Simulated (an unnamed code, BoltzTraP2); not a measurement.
# Carriers in Sr2SeO (invented, alpha-NaFeO2 type), part 2 of 4

Aim: where do the bands of Sr2SeO (invented, alpha-NaFeO2 type) have their extrema, how heavy are electrons and holes, and what Seebeck coefficient follows?

unnamed code; DFT PBEsol, scalar-relativistic, plane waves, PAW.

So far, gap on the ground-state mesh (eV): step 2 (a first look on a coarse mesh) 1.99; step 3 (relaxing cell and atoms) 1.79. The relaxed cell has a = 3.971, c = 19.907 Å (conventional setting).

### Step 4. Relaxation

Band edges move by tens of meV for each per cent of volume, so cell and ions are relaxed before anything is read from the bands.

The input, input.yaml:

```yaml
crystal:
  lattice:
    - [1.9856570053, 1.1464197734, 6.6356548664]
    - [-1.9856570053, 1.1464197734, 6.6356548664]
    - [0.0, -2.2928390462, 6.6356549529]
  atoms:
    - { symbol: O, position: [1.0, 0.0, 0.0] }
    - { symbol: Se, position: [0.5, 0.5, 0.5] }
    - { symbol: Sr, position: [0.2634968815, 0.2634968815, 0.2634968815] }
    - { symbol: Sr, position: [0.7365031185, 0.7365031185, 0.7365031185] }
kpoints:
  mp_grid: { grid: [9, 9, 9] }
hamiltonian:
  xc: pbesol
scf:
  occupations: { method: gaussian, width: 0.02 }
output:
  forces: true
  stress: true
  eigenvalues: true
  write_density: true
  write_potential: true
  elf: true
  volumetric_format: npy
relax:
  adjacent_minimum: "off"
  f_tol: 0.005
  max_steps: 80
  cell: { stress_tol: 0.05 }
```

Run with:

```sh
$ dft run input.yaml --threads 2 --pin off --max-ram 5120MiB --backend cpu --events-out ev --progress --plain --runs-dir out
```

Numbers of over 12 decimals in the logs are rounded to 6 here.

Log:

```text
[...]
Crystal: 4 atoms, lattice volume = 90.632 Å³
Basis set: ecut = 420 eV, 1775 PW (Γ), FFT grids on a1−a2, a2, −a2+a3, exchange–correlation on 54×96×54 points (8 copies of the dense FFT grid, shifted against one another)
Bands: 26, of which v1, the nominal top of the filled ones, is band 21 counted from 1 (20 counted from 0)
Symmetry: 12 space group operations
[...]
k-points: 85 of 729
[...]
SCF iter   1: F=—  HF=-12976.085859 eV  |F-HF|=—  |Δ(HF+E_count)|=         —  Δρ=1.00e-2  dr2=9.28e-2  ethr=1.77e-3  ⟨swp⟩=10.3  Hψ=12804  notcnv=0
[...]
SCF iter   7: F=-12976.067699 eV  HF=-12976.067699 eV  |F-HF|=2.80e-10  |Δ(HF+E_count)|=   1.76e-8  Δρ=5.11e-6  dr2=2.40e-8  ethr=2.38e-10  ⟨swp⟩=14.8  Hψ=17444  notcnv=0
SCF 1 converged in 7 iterations: F = -12976.067699 eV  dr2 = 2.40e-8
[...]
relax step   1: F+E_penalty+E_count = -12976.06769867 eV  Δ(F+E_penalty+E_count) = +0.000e0 eV  max|allowed force component| = 1.164e-2 eV/Å  Δτ_max = 0.0000 Å  P = -0.137 GPa  Ω = 90.632 Å³  (7 SCF iters, dr2 threshold 1.00e-7 eV, accepted)
Crystal: 4 atoms, lattice volume = 90.271 Å³
Basis set: ecut = 420 eV, 1763 PW (Γ), FFT grids on a1−a2, a2, −a2+a3, exchange–correlation on 54×96×54 points (8 copies of the dense FFT grid, shifted against one another)
[...]
SCF iter   6: F=-12976.067944 eV  HF=-12976.067944 eV  |F-HF|=1.93e-10  |Δ(HF+E_count)|=   8.66e-9  Δρ=5.17e-7  dr2=2.15e-10  ethr=2.80e-11  ⟨swp⟩=7.1  Hψ=14640  notcnv=0
SCF 2 converged in 6 iterations: F = -12976.067944 eV  dr2 = 2.15e-10
relax step   2: F+E_penalty+E_count = -12976.06794390 eV  Δ(F+E_penalty+E_count) = -2.452e-4 eV  max|allowed force component| = 4.134e-2 eV/Å  Δτ_max = 0.0042 Å  P = +0.144 GPa  Ω = 90.271 Å³  energy of the carried Pulay correction = +3.384e-4 eV  (6 SCF iters, dr2 threshold 9.46e-8 eV, rejected (line search))
Crystal: 4 atoms, lattice volume = 90.404 Å³
[...]
SCF iter   8: F=-12976.068057 eV  HF=-12976.068057 eV  |F-HF|=3.64e-12  |Δ(HF+E_count)|=  8.73e-11  Δρ=6.19e-8  dr2=3.02e-12  ethr=1.00e-12  ⟨swp⟩=7.0  Hψ=10825  notcnv=0
SCF 3 converged in 8 iterations: F = -12976.068057 eV  dr2 = 3.02e-12
relax step   3: F+E_penalty+E_count = -12976.06805683 eV  Δ(F+E_penalty+E_count) = -3.582e-4 eV  max|allowed force component| = 1.485e-2 eV/Å  Δτ_max = 0.0005 Å  P = +0.017 GPa  Ω = 90.404 Å³  energy of the carried Pulay correction = +2.138e-4 eV  (8 SCF iters, accepted)
[...]
relax step   4: F+E_penalty+E_count = -12976.06805000 eV  Δ(F+E_penalty+E_count) = +6.829e-6 eV  max|allowed force component| = 4.276e-3 eV/Å  Δτ_max = 0.0018 Å  P = +0.003 GPa  Ω = 90.442 Å³  energy of the carried Pulay correction = +1.782e-4 eV  (6 SCF iters, dr2 threshold 1.38e-8 eV, accepted)
[...]
SCF iter   1: F=—  HF=-12976.067884 eV  |F-HF|=—  |Δ(HF+E_count)|=         —  Δρ=1.13e-5  dr2=1.86e-8  ethr=6.27e-7  ⟨swp⟩=3.4  Hψ=18887  notcnv=0
eigensolver tolerance schedule: the retry pair's looser diagonalisation over-reported the residual by 14153.65 of it (diagonalisation noise at an unbounded share of the residual, at the tolerance the schedule requests for it); recorded, not acted on — ethr = c·dr2/N_el stays at c = 1.0e-1
[...]
SCF iter   2: F=—  HF=-12976.067882 eV  |F-HF|=—  |Δ(HF+E_count)|=   2.19e-6  Δρ=5.17e-6  dr2=3.17e-9  ethr=4.43e-11  ⟨swp⟩=3.8  Hψ=5831  notcnv=0
[...]
SCF iter   8: F=-12976.067882 eV  HF=-12976.067882 eV  |F-HF|=1.82e-12  |Δ(HF+E_count)|=    0.00e0  Δρ=5.18e-10  dr2=2.04e-16  ethr=1.00e-12  ⟨swp⟩=3.0  Hψ=7622  notcnv=0
SCF 5 converged in 8 iterations: F = -12976.067882 eV  dr2 = 2.04e-16
relax step   5: F+E_penalty+E_count = -12976.06788154 eV  Δ(F+E_penalty+E_count) = +1.685e-4 eV  max|allowed force component| = 4.275e-3 eV/Å  Δτ_max = 0.0000 Å  P = -0.000 GPa  Ω = 90.442 Å³  stress off target by 4.32e-3 GPa  SCF on the basis re-selected at this cell (its energy is not comparable with the rows above)  (8 SCF iters)
[...]
SCF converged after 8 iterations
Free energy (F): -12976.067882 eV
[...]
Internal energy: -12976.067882 eV  (E = F + TS)
E sigma→0 (E₀):  -12976.067882 eV
Fermi energy:    9.105446 eV
[...]
--- Forces (eV/Å), atoms counted from 1 ---
  atom   1  O      0.00000000     0.00000000     0.00000000
  atom   2  Se     0.00000000     0.00000000     0.00000000
  atom   3  Sr     0.00000000     0.00000000     0.00427455
  atom   4  Sr     0.00000000    -0.00000000    -0.00427455
  max |Σ_I F_I| component: 8.67e-19 eV/Å
--- Stress (GPa, compression-positive) ---
       -0.002795       0.000000       0.000000
        0.000000      -0.002795       0.000000
        0.000000       0.000000       0.004320
  P = ⅓ Tr σ = -0.0004 GPa (-0.004 kbar)
--- Band table (eV; the first three rows and the last of 85) ---
  k-point 0: bands = [... 17 lower, 6.0571, 7.3387, 8.1955, 8.1955, 10.4596, 12.3544, 12.3544, 12.3584, ... 1 higher]
  k-point 1: bands = [... 17 lower, 6.0857, 7.1906, 7.6568, 8.0817, 10.8262, 12.0523, 12.6661, 12.7830, ... 1 higher]
  k-point 2: bands = [... 17 lower, 6.1504, 6.7266, 7.0537, 7.8406, 11.3930, 11.6457, 12.8961, 13.3020, ... 1 higher]
  k-point 84: bands = [... 17 lower, 6.1543, 6.4974, 7.6396, 7.9264, 11.3162, 12.1715, 12.7699, 13.0717, ... 1 higher]
--- Relaxed structure (4 steps of the walk, 3 accepted, 1 SCFs on fresh bases) ---
[...]
cell:  # Å, volume = 90.4417 Å³
    - [1.982545, 1.144623, 6.642508]
    - [-1.982545, 1.144623, 6.642508]
    - [0, -2.289245, 6.642508]
  atoms:
    - { symbol: O, position: [1.0, 0.0, 0.0] }
    - { symbol: Se, position: [0.500000, 0.500000, 0.500000] }
    - { symbol: Sr, position: [0.263434, 0.263434, 0.263434] }
    - { symbol: Sr, position: [0.736566, 0.736566, 0.736566] }
```

Wall time 26 s (2 threads of Arm Neoverse V2, shared host); peak memory 0.48 GiB.

Relaxation path:

```csv
step,energy less that of the first step (eV),largest force component (eV/Å),pressure (GPa),volume (Å³)
1,0.0000,0.0116,-0.14,90.63
2,-0.0002,0.0413,0.14,90.27
3,-0.0004,0.0149,0.02,90.40
4,-0.0004,0.0043,0.00,90.44
5*,-0.0002,0.0043,0.00,90.44
```

Relaxation steps marked * repeat the geometry before them on a plane-wave basis chosen anew for their cell, so energy and pressure can jump there. Relaxation step 2 was tried and not accepted.

Forces are held to the 12 operations that the run works with; a distortion that breaks them can't arise in this run.

```csv
"conventional cell, symmetrised",before,after,change
a (Å),3.971,3.965,-0.2 %
b (Å),3.971,3.965,-0.2 %
c (Å),19.907,19.928,+0.1 %
volume (Å³/atom),22.66,22.61,-0.2 %
```

Final coordinates:

```cif
data_structure
_symmetry_space_group_name_H-M 'P 1'
_symmetry_Int_Tables_number 1
_cell_length_a 7.0259
_cell_length_b 7.0259
_cell_length_c 7.0259
_cell_angle_alpha 32.780
_cell_angle_beta 32.780
_cell_angle_gamma 32.780
_cell_volume 90.44
loop_
_atom_site_label
_atom_site_type_symbol
_atom_site_fract_x
_atom_site_fract_y
_atom_site_fract_z
_atom_site_occupancy
O1 O 0.00000 0.00000 0.00000 1
Se2 Se 0.50000 0.50000 0.50000 1
Sr3 Sr 0.26343 0.26343 0.26343 1
Sr4 Sr 0.73657 0.73657 0.73657 1
```

Numbers from this step:

* free energy: -12976.0679 eV
* pressure: -4.23e-4 GPa
* energy per atom: -3244.0170 eV
* volume per atom: 22.61 Å³
* CBM k: 0.1111, -0.4444, -0.4444
* gap on the ground-state mesh: 1.820 eV
* direct gap on the ground-state mesh: 2.264 eV

Electrostatic potential energy in the ac plane of the conventional cell at fractional y = 0.000, with atoms of O and Se and Sr within 0.2 Å of it. With pseudopotentials it is smooth inside the atoms' cores, unlike the true potential.

Ten even steps from '_' (-63 eV) to '@' (13 eV), each cell a mean:
```
++##%%@@@@@@@@@@@@@@@@@@%%**
@@@@@@@@@@%%%%%%%%@@@@@@@@@@
@@@@@@@@@@@@@@@@@@@@@@@@@@@@
@@@@@@@@@@@@@@@@@@@@@@@@@@@@
@@@@@@@@@@@@@@@@@@@@@@@@@@@@
::--++%%@@@@@@@@@@@@%%##==::
____--##%%@@@@@@@@@@%%++..__
####%%@@@@@@@@@@@@@@@@%%%%##
@@@@@@@@@@@@@@@@@@@@@@@@@@@@
@@@@@@@@@@@@%%%%%%@@@@@@@@@@
%%@@@@@@@@@@@@@@@@@@@@@@@@%%
%%####%%@@@@@@@@@@@@@@####%%
######%%@@@@@@@@@@@@@@%%####
@@@@@@@@@@@@@@@@@@@@@@@@@@@@
@@@@@@@@@@@@%%%%%%@@@@@@@@@@
@@@@@@@@@@@@@@@@@@@@@@@@@@@@
++**##%%@@@@@@@@@@@@@@%%##++
____::##%%@@@@@@@@@@%%++____
==++##%%@@@@@@@@@@@@@@%%**==
@@@@@@@@@@@@@@@@@@@@@@@@@@@@
@@@@@@@@@@@@@@@@@@@@@@@@@@@@
@@@@@@@@@@@@@@@@@@@@@@@@@@@@
@@@@@@@@@@@@%%%%%%@@@@@@@@@@
==++%%@@@@@@@@@@@@@@@@@@##++
```
Columns run along a (4.0 Å; values clipped at the 3rd and 97th percentile), rows up along c (19.9 Å), edges of the conventional cell, whose origin can differ from the input's. Atoms in or near the plane, at fractional coordinates: O at (0.00, 0.00), Se at (0.00, 0.50), Sr at (0.00, 0.26), Sr at (0.00, 0.74).

Valence density in the ac plane of the conventional cell at fractional y = 0.000, with atoms of O and Se and Sr within 0.2 Å of it. It is the smooth field of the valence electrons, not physical close to the nuclei.

Values in e/Å³, 24 rows by 14 columns, each cell a mean:
```
 3  2  1  0  0  0  0  0  0  0  0  0  1  3
 0  0  0  0  0  0  0  0  0  0  0  0  0  0
 0  0  0  0  0  0  0  0  0  0  0  0  0  0
 0  0  0  0  0  0  0  0  0  0  0  0  0  0
 0  0  0  0  0  0  0  0  0  0  0  0  0  0
 2  2  1  0  0  0  0  0  0  0  0  1  1  2
 2  2  2  1  0  0  0  0  0  0  0  1  2  2
 1  1  0  0  0  0  0  0  0  0  0  0  0  1
 0  0  0  0  0  0  0  0  0  0  0  0  0  0
 0  0  0  0  0  0  0  0  0  0  0  0  0  0
 0  0  0  0  0  0  0  0  0  0  0  0  0  0
19  9  2  1  0  0  0  0  0  0  0  1  4 13
11  5  1  1  0  0  0  0  0  0  0  1  2  8
 0  0  0  0  0  0  0  0  0  0  0  0  0  0
 0  0  0  0  0  0  0  0  0  0  0  0  0  0
 0  0  0  0  0  0  0  0  0  0  0  0  0  0
 1  1  1  0  0  0  0  0  0  0  0  0  1  1
 2  3  2  1  0  0  0  0  0  0  0  1  2  2
 1  1  1  0  0  0  0  0  0  0  0  0  1  1
 0  0  0  0  0  0  0  0  0  0  0  0  0  0
 0  0  0  0  0  0  0  0  0  0  0  0  0  0
 0  0  0  0  0  0  0  0  0  0  0  0  0  0
 0  0  0  0  0  0  0  0  0  0  0  0  0  0
 5  3  1  0  0  0  0  0  0  0  0  1  2  4
```
Columns run along a (4.0 Å), rows up along c (19.9 Å), edges of the conventional cell, whose origin can differ from the input's. Atoms in or near the plane, at fractional coordinates: O at (0.00, 0.00), Se at (0.00, 0.50), Sr at (0.00, 0.26), Sr at (0.00, 0.74).

ELF in the ac plane of the conventional cell at fractional y = 0.000, with atoms of O and Se and Sr within 0.2 Å of it. It is the smooth field of the valence electrons, not physical close to the nuclei.

Ten even steps from '_' (0.03) to '@' (0.81), each cell a mean:
```
%%@@%%**::________..--##@@%%
==--..____..----::..__..::--
________..::::::::....______
____..==**%%%%%%%%##**--..__
......::++##%%%%%%**==::....
%%%%%%++....----::..--**%%%%
==##@@%%::____..____==@@@@**
**++--....--==++--::..::==**
________......::....________
::::..____..::--::..____..::
@@%%##++::..__......--**%%%%
==**@@@@%%++..__--**@@@@%%++
**##@@@@##==..__::**%%@@%%##
%%##**--............::==##%%
....______..::::::________..
________..::::::::....______
####++::..::--==--....==**##
--##@@%%--__________++@@@@++
%%##**--..::==++--::::++##%%
____..--**%%@@@@%%##++::____
____..==**########**++::..__
__________..::::....________
++++--..__..----::..__::==++
##@@@@##--________..++%%@@%%
```
Columns run along a (4.0 Å), rows up along c (19.9 Å), edges of the conventional cell, whose origin can differ from the input's. Atoms in or near the plane, at fractional coordinates: O at (0.00, 0.00), Se at (0.00, 0.50), Sr at (0.00, 0.26), Sr at (0.00, 0.74).

(Continued in part 3 of 4.)

[Launcher and loader lines and one remark on files are left out of these logs.]

[Logs are printed without paths, hosts, clocks, repeated set-up lines and the standing remarks that a program may print on its own settings, such as how far it seeks lower states.]

[Hosts, paths, dates, database ids (printed as entryN), source tags and the programs' standing remarks are cut or masked in the printed files.]
